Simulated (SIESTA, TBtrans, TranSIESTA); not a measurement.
# 5 layers of MgO(001) between Pd(100) leads: electron transport

Aim: the current through 5 layers of MgO(001) between Pd(100) leads as the bias grows, with the potential solved under bias. The current runs along the third cell vector; the first and last atoms are layers of the leads.

Program: SIESTA 5.4.2, TranSIESTA 5.4.2 and TBtrans 5.4.2. Level of theory: PBE, numerical atomic orbitals (DZP), PseudoDojo norm-conserving files converted to PSML; Green functions with half-infinite leads, in the first sound run; inputs show where later runs differ. Results are calculated unless marked as measured.

Report form: the programs' logs are mostly left out.

In doubt: a PseudoDojo file used here is known to give poor structures and forces, which bears on pressures, cells, forces and phonons.

### 1. Starting point

The cell holds 23 atoms: 13 Pd, 5 O and 5 Mg. Cell: a = 2.786 Å, b = 2.786 Å, c = 36.660 Å, α = 90.0°, β = 90.0°, γ = 90.0°. Regions: left electrode layer, 4 atoms (4 Pd); scattering region, 15 atoms (5 Pd, 5 O and 5 Mg); right electrode layer, 4 atoms (4 Pd). The structure's axis is c.

As a file:

```cif
data_structure
_symmetry_space_group_name_H-M 'P 1'
_symmetry_Int_Tables_number 1
_cell_length_a 2.7860
_cell_length_b 2.7860
_cell_length_c 36.6600
_cell_angle_alpha 90.000
_cell_angle_beta 90.000
_cell_angle_gamma 90.000
_cell_volume 284.55
loop_
_atom_site_label
_atom_site_type_symbol
_atom_site_fract_x
_atom_site_fract_y
_atom_site_fract_z
_atom_site_occupancy
Pd1 Pd 0.00000 0.00000 0.02687 1
Pd2 Pd 0.50000 0.50000 0.08061 1
Pd3 Pd 0.00000 0.00000 0.13434 1
Pd4 Pd 0.50000 0.50000 0.18808 1
Pd5 Pd 0.00000 0.00000 0.24182 1
Pd6 Pd 0.50000 0.50000 0.29555 1
O7 O 0.50000 0.50000 0.35420 1
Mg8 Mg 0.00000 0.00000 0.35420 1
O9 O 0.00000 0.00000 0.41367 1
Mg10 Mg 0.50000 0.50000 0.41367 1
O11 O 0.50000 0.50000 0.47313 1
Mg12 Mg 0.00000 0.00000 0.47313 1
O13 O 0.00000 0.00000 0.53260 1
Mg14 Mg 0.50000 0.50000 0.53260 1
O15 O 0.50000 0.50000 0.59206 1
Mg16 Mg 0.00000 0.00000 0.59206 1
Pd17 Pd 0.50000 0.50000 0.65071 1
Pd18 Pd 0.00000 0.00000 0.70445 1
Pd19 Pd 0.50000 0.50000 0.75818 1
Pd20 Pd 0.00000 0.00000 0.81192 1
Pd21 Pd 0.50000 0.50000 0.86566 1
Pd22 Pd 0.00000 0.00000 0.91939 1
Pd23 Pd 0.50000 0.50000 0.97313 1
```

### 2. The electrode

The half-infinite leads enter through self-energies, which come from the Hamiltonian of one bulk principal layer. This run also gives the lead's Fermi level, to which the junction is matched.

ELEC.fdf reads:

```
SystemLabel ELEC
NumberOfAtoms 4
NumberOfSpecies 3
%block ChemicalSpeciesLabel
  1 46 Pd
  2 8 O
  3 12 Mg
%endblock ChemicalSpeciesLabel
LatticeConstant 1.0 Ang
%block LatticeVectors
  2.786001 0.000000 0.000000
  0.000000 2.786001 0.000000
  0.000000 0.000000 7.880000
%endblock LatticeVectors
AtomicCoordinatesFormat Ang
%block AtomicCoordinatesAndAtomicSpecies
  0.000000 0.000000 0.985000 1
  1.393000 1.393000 2.955000 1
  0.000000 0.000000 4.925000 1
  1.393000 1.393000 6.895000 1
%endblock AtomicCoordinatesAndAtomicSpecies
XC.Functional GGA
XC.Authors PBE
PAO.BasisSize DZP
PAO.EnergyShift 0.01 Ry
PAO.SplitNorm 0.15
Mesh.Cutoff 300 Ry
ElectronicTemperature 300 K
Spin non-polarized
MaxSCFIterations 200
SCF.MustConverge true
SCF.DM.Tolerance 0.0001
SCF.H.Tolerance 0.001 eV
SCF.Mixer.Method Pulay
SCF.Mixer.Weight 0.05
SCF.Mixer.History 10
WriteMullikenPop 1
%block kgrid.MonkhorstPack
  10 0 0 0.0
  0 10 0 0.0
  0 0 12 0.0
%endblock kgrid.MonkhorstPack
Diag.ParallelOverK true
TS.HS.Save true
TS.DE.Save true
```

On the command line:

```bash
> OMP_NUM_THREADS=1 mpirun -n 4 siesta ELEC.fdf > main.lead.out
```

It took 13 s on 4 MPI ranks of Intel Xeon Platinum 8375C at 2.90GHz (Ice Lake), shared host; peak memory 0.77 GiB.

Numbers from this step:

```yaml
free_energy: -14743.4625 eV
fermi_energy: -5.543 eV
orbitals: 76
largest_coupling_past_the_next_principal_layer: 0 eV
```

SIESTA lists orbital radii in bohr. The longest on the lead's atoms, 7.50 bohr, is 3.97 Å, so two such orbitals overlap up to 7.94 Å; the nearest atoms of layers two apart are 10.05 Å apart. The projectors of the pseudopotentials let the Hamiltonian reach a little farther than the overlap.

A principal layer may touch only the next one. The stored Hamiltonian has no element past the next layer.

### 3. Self-consistent junction, 0 V

This step: PBE, numerical atomic orbitals (DZP), PseudoDojo norm-conserving files converted to PSML; open system by non-equilibrium Green functions (TranSIESTA 5.4.2).

The scattering region is made self-consistent with the leads attached; the density comes from a contour in the complex plane, and the charge is free to flow in or out.

DEV.fdf reads:

```
SystemLabel DEV
NumberOfAtoms 23
NumberOfSpecies 3
%block ChemicalSpeciesLabel
  1 46 Pd
  2 8 O
  3 12 Mg
%endblock ChemicalSpeciesLabel
LatticeConstant 1.0 Ang
%block LatticeVectors
  2.786001 0.000000 0.000000
  0.000000 2.786001 0.000000
  0.000000 0.000000 36.660000
%endblock LatticeVectors
AtomicCoordinatesFormat Ang
%block AtomicCoordinatesAndAtomicSpecies
  0.000000 0.000000 0.985000 1
  1.393000 1.393000 2.955000 1
  0.000000 0.000000 4.925000 1
  1.393000 1.393000 6.895000 1
  0.000000 0.000000 8.865000 1
  1.393000 1.393000 10.835000 1
  1.393000 1.393000 12.985000 2
  0.000000 0.000000 12.985000 3
  0.000000 0.000000 15.165000 2
  1.393000 1.393000 15.165000 3
  1.393000 1.393000 17.345000 2
  0.000000 0.000000 17.345000 3
  0.000000 0.000000 19.525000 2
  1.393000 1.393000 19.525000 3
  1.393000 1.393000 21.705000 2
  0.000000 0.000000 21.705000 3
  1.393000 1.393000 23.855000 1
  0.000000 0.000000 25.825000 1
  1.393000 1.393000 27.795000 1
  0.000000 0.000000 29.765000 1
  1.393000 1.393000 31.735000 1
  0.000000 0.000000 33.705000 1
  1.393000 1.393000 35.675000 1
%endblock AtomicCoordinatesAndAtomicSpecies
XC.Functional GGA
XC.Authors PBE
PAO.BasisSize DZP
PAO.EnergyShift 0.01 Ry
PAO.SplitNorm 0.15
Mesh.Cutoff 300 Ry
ElectronicTemperature 300 K
Spin non-polarized
MaxSCFIterations 200
SCF.MustConverge true
SCF.DM.Tolerance 0.002
SCF.H.Tolerance 0.03 eV
TS.SCF.DM.Tolerance 0.0001
TS.SCF.H.Tolerance 2.205e-04 Ry
SCF.Mixer.Method Pulay
SCF.Mixer.Weight 0.05
SCF.Mixer.History 10
WriteMullikenPop 1
%block kgrid.MonkhorstPack
  10 0 0 0.0
  0 10 0 0.0
  0 0 2 0.0
%endblock kgrid.MonkhorstPack
%block TS.Elecs
  Left
  Right
%endblock TS.Elecs
%block TS.Elec.Left
  HS ELEC.TSHS
  DM-init bulk
  chemical-potential Left
  semi-inf-direction -A3
  electrode-position 1
  bulk true
  Eta 0.0001 eV
  Out-of-core false
  tbt.Out-of-core false
%endblock TS.Elec.Left
%block TS.Elec.Right
  HS ELEC.TSHS
  DM-init bulk
  chemical-potential Right
  semi-inf-direction +A3
  electrode-position end -1
  bulk true
  Eta 0.0001 eV
  Out-of-core false
  tbt.Out-of-core false
%endblock TS.Elec.Right
%block TS.ChemPots
  Left
  Right
%endblock TS.ChemPots
%block TS.ChemPot.Left
  mu V/2
  contour.eq
    begin
      C-Left
      T-Left
    end
%endblock TS.ChemPot.Left
%block TS.Contour.C-Left
  part circle
  from -110.0 eV + V/2 to -10 kT + V/2
  points 40
  method g-legendre
%endblock TS.Contour.C-Left
%block TS.Contour.T-Left
  part tail
  from prev to inf
  points 10
  method g-fermi
%endblock TS.Contour.T-Left
%block TS.ChemPot.Right
  mu -V/2
  contour.eq
    begin
      C-Right
      T-Right
    end
%endblock TS.ChemPot.Right
%block TS.Contour.C-Right
  part circle
  from -110.0 eV - V/2 to -10 kT - V/2
  points 40
  method g-legendre
%endblock TS.Contour.C-Right
%block TS.Contour.T-Right
  part tail
  from prev to inf
  points 10
  method g-fermi
%endblock TS.Contour.T-Right
TS.Elecs.Neglect.Principal true
TS.Contours.Eq.Pole 2.5 eV
%block TS.Contours.nEq
  neq
%endblock TS.Contours.nEq
%block TS.Contour.nEq.neq
  part line
  from -|V|/2 - 5 kT to |V|/2 + 5 kT
  delta 0.02 eV
  method mid-rule
%endblock TS.Contour.nEq.neq
Diag.ParallelOverK true
SaveElectrostaticPotential true
DM.UseSaveDM true
SolutionMethod transiesta
TS.Voltage 0 eV
TS.SCF.dQ.Converge false
TS.Contours.nEq.Eta 0.005 eV
```

On the command line:

```bash
> OMP_NUM_THREADS=1 mpirun -n 4 siesta DEV.fdf > main.scf0.out
```

The job ended after 9.3 min (4 MPI ranks; peak memory 1.1 GiB).

This step gave:

```
orbitals                         : 357
excess charge of the open region : 2.00e-4 e
```

The open region is not held to a fixed charge; it ends 2.0e-4 electron over neutrality, which is small. The largest force on an atom between the electrode layers and over 3 Å from them is 2.0 eV/Å, so this geometry lies well off its minimum at this level.

### 4. T(E) at 0 V

This step: PBE, numerical atomic orbitals (DZP), PseudoDojo norm-conserving files converted to PSML; open system by non-equilibrium Green functions (TBtrans 5.4.2).

T(E) comes from the Green function of the saved Hamiltonian with both leads attached, energy by energy.

TBT.fdf reads:

```
TS.Voltage 0 eV
%block TBT.k
  18 0 0 0.0
  0 18 0 0.0
  0 0 1 0.0
%endblock TBT.k
%block TBT.Contour.line
  from -1.02 eV to 1.02 eV
  delta 0.04 eV
  method mid-rule
%endblock TBT.Contour.line
TBT.T.Bulk true
TBT.DOS.Gf true
TBT.T.Eig 0
TBT.Elecs.Eta 0.0001 eV
%include DEV.fdf
```

On the command line:

```bash
> OMP_NUM_THREADS=1 mpirun -n 4 tbtrans TBT.fdf > main.tbt0.out
```

Elapsed: 77 s, on 4 MPI ranks; peak memory 0.22 GiB.

This step gave:

```yaml
transmission_at_the_fermi_level: 8.82e-5
open_channels_of_the_lead: 1.617
conductance: 1.05e-4 G₀
conductance_per_area: 1.04e11 S/m²
```

One spin. Table of transmission by energy, zero at the Fermi level:

energy (eV), transmission and a bar:
```
   -1.000    0.00005 
   -0.960    0.00006 
   -0.880    0.00005 
   -0.840    0.00005 
   -0.800    0.00005 
   -0.720    0.00005 
   -0.680    0.00005 
   -0.640    0.00006 
   -0.560    0.00006 #
   -0.520    0.00005 
   -0.440    0.00005 
   -0.400    0.00005 
   -0.360    0.00006 #
   -0.320    0.00021 #########
   -0.280    0.00006 #
   -0.240    0.00006 #
   -0.200    0.00007 #
   -0.120    0.00007 #
   -0.080    0.00008 ##
   -0.040    0.00011 ####
    0.000    0.00009 ##
    0.040    0.00013 #####
    0.080    0.00011 ###
    0.120    0.00012 ####
    0.160    0.00018 #######
    0.200    0.00013 ####
    0.240    0.00014 #####
    0.280    0.00015 ######
    0.360    0.00018 #######
    0.400    0.00019 ########
    0.440    0.00021 #########
    0.520    0.00024 ##########
    0.560    0.00026 ###########
    0.640    0.00030 ##############
    0.680    0.00032 ###############
    0.720    0.00035 ################
    0.800    0.00041 ###################
    0.840    0.00044 #####################
    0.880    0.00048 #######################
    0.960    0.00056 ###########################
    1.000    0.00061 ##############################
```

At the mean Fermi level; k in fractions of b1, b2. Transmission by k, the first 40 of 164 rows:

```
      k1       k2    weight         t
 -0.4444        0  0.006173  8.83e-12
 -0.3889        0  0.006173   8.57e-6
 -0.3333        0  0.006173   9.03e-7
 -0.2778        0  0.006173   5.99e-6
 -0.2222        0  0.006173   6.79e-7
 -0.1667        0  0.006173   1.18e-4
 -0.1111        0  0.006173   7.43e-4
-0.05556        0  0.006173   0.00216
       0        0  0.003086  0.004241
     0.5        0  0.003086   7.60e-9
 -0.4444  0.05556  0.006173  2.68e-10
 -0.3889  0.05556  0.006173  2.71e-12
 -0.3333  0.05556  0.006173   5.59e-7
 -0.2778  0.05556  0.006173   3.18e-6
 -0.2222  0.05556  0.006173   1.55e-6
 -0.1667  0.05556  0.006173   8.57e-5
 -0.1111  0.05556  0.006173   4.97e-4
-0.05556  0.05556  0.006173  0.001331
       0  0.05556  0.006173   0.00216
 0.05556  0.05556  0.006173  0.001331
  0.1111  0.05556  0.006173   4.97e-4
  0.1667  0.05556  0.006173   8.57e-5
  0.2222  0.05556  0.006173   1.55e-6
  0.2778  0.05556  0.006173   3.18e-6
  0.3333  0.05556  0.006173   5.59e-7
  0.3889  0.05556  0.006173  2.71e-12
  0.4444  0.05556  0.006173  2.68e-10
     0.5  0.05556  0.006173   1.28e-7
 -0.4444   0.1111  0.006173   1.09e-6
 -0.3889   0.1111  0.006173  1.19e-13
 -0.3333   0.1111  0.006173   6.34e-8
 -0.2778   0.1111  0.006173   1.56e-7
 -0.2222   0.1111  0.006173   3.25e-6
 -0.1667   0.1111  0.006173   4.14e-5
 -0.1111   0.1111  0.006173   1.90e-4
-0.05556   0.1111  0.006173   4.97e-4
       0   0.1111  0.006173   7.43e-4
 0.05556   0.1111  0.006173   4.97e-4
  0.1111   0.1111  0.006173   1.90e-4
  0.1667   0.1111  0.006173   4.14e-5
```

Mulliken DOS an atom, one spin over height of the atomic layer and energy from the Fermi level.

log10 of the mean of each cell in states/eV. Values, 12 rows by 10 columns:
```
-1.0 -1.0 -1.8 -2.5 -3.4 -2.5 -1.8 -1.0 -1.0 -1.1
-1.0 -1.0 -1.8 -2.6 -3.4 -2.6 -1.8 -1.0 -1.0 -1.1
-0.9 -1.0 -1.9 -2.6 -3.5 -2.6 -1.9 -1.0 -0.9 -1.0
-0.9 -1.0 -1.9 -2.6 -3.5 -2.6 -1.9 -1.0 -0.9 -0.9
-0.6 -0.6 -1.9 -2.6 -3.6 -2.6 -1.9 -0.8 -0.7 -0.7
-0.1 -0.3 -1.6 -2.5 -3.6 -2.5 -1.6 -0.2 -0.2 -0.1
 0.2 -0.1 -1.5 -2.4 -3.6 -2.4 -1.5 -0.1  0.1  0.2
 0.2  0.1 -1.3 -2.2 -3.6 -2.4 -1.4  0.0  0.2  0.1
 0.1 -0.1 -1.5 -2.5 -3.6 -2.5 -1.5 -0.1  0.1 -0.1
 0.2  0.2 -1.3 -2.3 -3.6 -2.6 -1.6  0.0  0.0 -0.1
-0.1  0.0 -1.6 -2.6 -3.6 -2.6 -1.6  0.0 -0.1 -0.1
 0.0  0.0 -1.5 -2.7 -3.5 -2.7 -1.5  0.0  0.0  0.0
```
Columns: height of the atomic layer (Å) from 8.87 to 27.8; rows upwards: energy from the Fermi level (eV) from -1 to 1.

One spin. The open channels of the lead by energy, zero at the Fermi level:

energy (eV), open channels of the lead and a bar from the least value:
```
   -1.000       2.28 ###########################
   -0.960       2.24 ###########################
   -0.880       2.05 ########################
   -0.840       2.13 #########################
   -0.800       2.21 ##########################
   -0.720       2.22 ##########################
   -0.680       2.23 ###########################
   -0.640       2.34 ############################
   -0.560       2.21 ##########################
   -0.520       2.21 ##########################
   -0.440       2.42 ##############################
   -0.400       2.38 #############################
   -0.360       2.38 #############################
   -0.280       2.42 ##############################
   -0.240       2.27 ###########################
   -0.200       2.44 ##############################
   -0.120       2.39 #############################
   -0.080       2.18 ##########################
   -0.040       1.89 #####################
    0.000       1.62 #################
    0.040       1.40 #############
    0.080       1.13 #########
    0.120       1.10 ########
    0.200       0.90 #####
    0.240       0.72 ##
    0.280       0.60 
    0.360       0.60 
    0.400       0.64 #
    0.440       0.64 #
    0.520       0.63 #
    0.560       0.63 #
    0.640       0.66 #
    0.680       0.68 #
    0.720       0.68 #
    0.800       0.68 #
    0.840       0.68 #
    0.880       0.71 ##
    0.960       0.71 ##
    1.000       0.76 ###
```

One spin; device region. The density of states, device by energy, zero at the Fermi level; read off at these points:

```
energy (eV)  density of states, device (states/eV)
     -1.000                                   4.83
     -0.960                                   5.42
     -0.880                                   4.53
     -0.840                                   4.60
     -0.800                                   4.37
     -0.720                                   4.22
     -0.680                                   4.36
     -0.640                                   9.30
     -0.560                                   5.51
     -0.520                                   4.63
     -0.440                                   4.83
     -0.400                                   4.87
     -0.360                                   5.33
     -0.320                                   10.5
     -0.280                                   5.54
     -0.240                                   5.37
     -0.200                                   6.16
     -0.160                                   7.15
     -0.120                                   6.51
     -0.080                                   6.14
     -0.040                                   5.90
      0.000                                   4.54
      0.040                                   3.82
      0.080                                   3.36
      0.120                                   2.58
      0.200                                   1.58
      0.240                                  0.820
      0.280                                  0.611
      0.360                                  0.620
      0.400                                  0.708
      0.440                                  0.707
      0.520                                  0.540
      0.560                                  0.662
      0.640                                  0.592
      0.680                                  0.586
      0.720                                  0.580
      0.800                                  0.557
      0.840                                  0.547
      0.880                                  0.550
      0.960                                  0.546
      1.000                                  0.562
```

The conductance is 1.0e-4 G0. That is a thermal mean; T at the Fermi level itself gives 8.8e-5 G0, and T(E) is not smooth near it. By hand: With G0 = 2e²/h = 77.48 µS, G = 1.0e-4 × 77.48 µS = 0.00811 µS, a resistance of 123 MΩ a cell. Per area that is a resistance of 9.58 Ω µm². The largest transmission lies at normal incidence, 0.0042.

### 5. Self-consistent junction under bias, case first run

This step: PBE, numerical atomic orbitals (DZP), PseudoDojo norm-conserving files converted to PSML; open system by non-equilibrium Green functions (TranSIESTA 5.4.2).

The lower lead's level is set to -0.15 eV and the upper one's to +0.15 eV. The run starts from the density of the voltage before, since a large jump in bias often fails to converge.

Edit DEV.fdf of step 3 so:

```diff
@@ -48,3 +48,3 @@
 Spin non-polarized
-MaxSCFIterations 200
+MaxSCFIterations 120
 SCF.MustConverge true
@@ -53,6 +53,6 @@
 TS.SCF.DM.Tolerance 0.0001
-TS.SCF.H.Tolerance 2.205e-04 Ry
+TS.SCF.H.Tolerance 3.675e-04 Ry
 SCF.Mixer.Method Pulay
 SCF.Mixer.Weight 0.05
-SCF.Mixer.History 10
+SCF.Mixer.History 4
 WriteMullikenPop 1
@@ -148,3 +148,3 @@
 SolutionMethod transiesta
-TS.Voltage 0 eV
+TS.Voltage -0.3 eV
 TS.SCF.dQ.Converge false
```

On the command line:

```bash
> OMP_NUM_THREADS=1 mpirun -n 4 siesta DEV.fdf > main.scf-0.3.out
```

The job ended after 1.5 h (4 MPI ranks; peak memory 0.99 GiB).

The run stopped without converging, so none of its numbers is a property of the system.

Under bias the cycle did not settle; smaller steps in voltage or gentler mixing are the usual cure. The sweep ends here.

### 6. The electrode run with other settings

This step: PBE, numerical atomic orbitals (DZP), PseudoDojo norm-conserving files converted to PSML; periodic bulk run (SIESTA 5.4.2).

System of this step: principal layer of the lead. The cell holds 4 atoms: 4 Pd. Cell: a = 2.786 Å, b = 2.786 Å, c = 7.880 Å, α = 90.0°, β = 90.0°, γ = 90.0°. The structure's axis is c.

Edit ELEC.fdf of step 2 so:

```diff
@@ -26,3 +26,3 @@
 PAO.SplitNorm 0.15
-Mesh.Cutoff 300 Ry
+Mesh.Cutoff 100 Ry
 ElectronicTemperature 300 K
```

On the command line:

```bash
> OMP_NUM_THREADS=1 mpirun -n 4 siesta ELEC.fdf > main.v0.lead.out
```

Run time: 11 s. Hardware: 4 MPI ranks; peak memory 0.69 GiB.

The run finished with changed settings (mesh = 100); it serves as a test.

[end of part 1 of 2]

[Logs are printed without paths, hosts, clocks, repeated set-up lines and the standing remarks that a program may print on its own settings, such as how far it seeks lower states.]

[Hosts, paths, dates, database ids (printed as entryN), source tags and the programs' standing remarks are cut or masked in the printed files.]
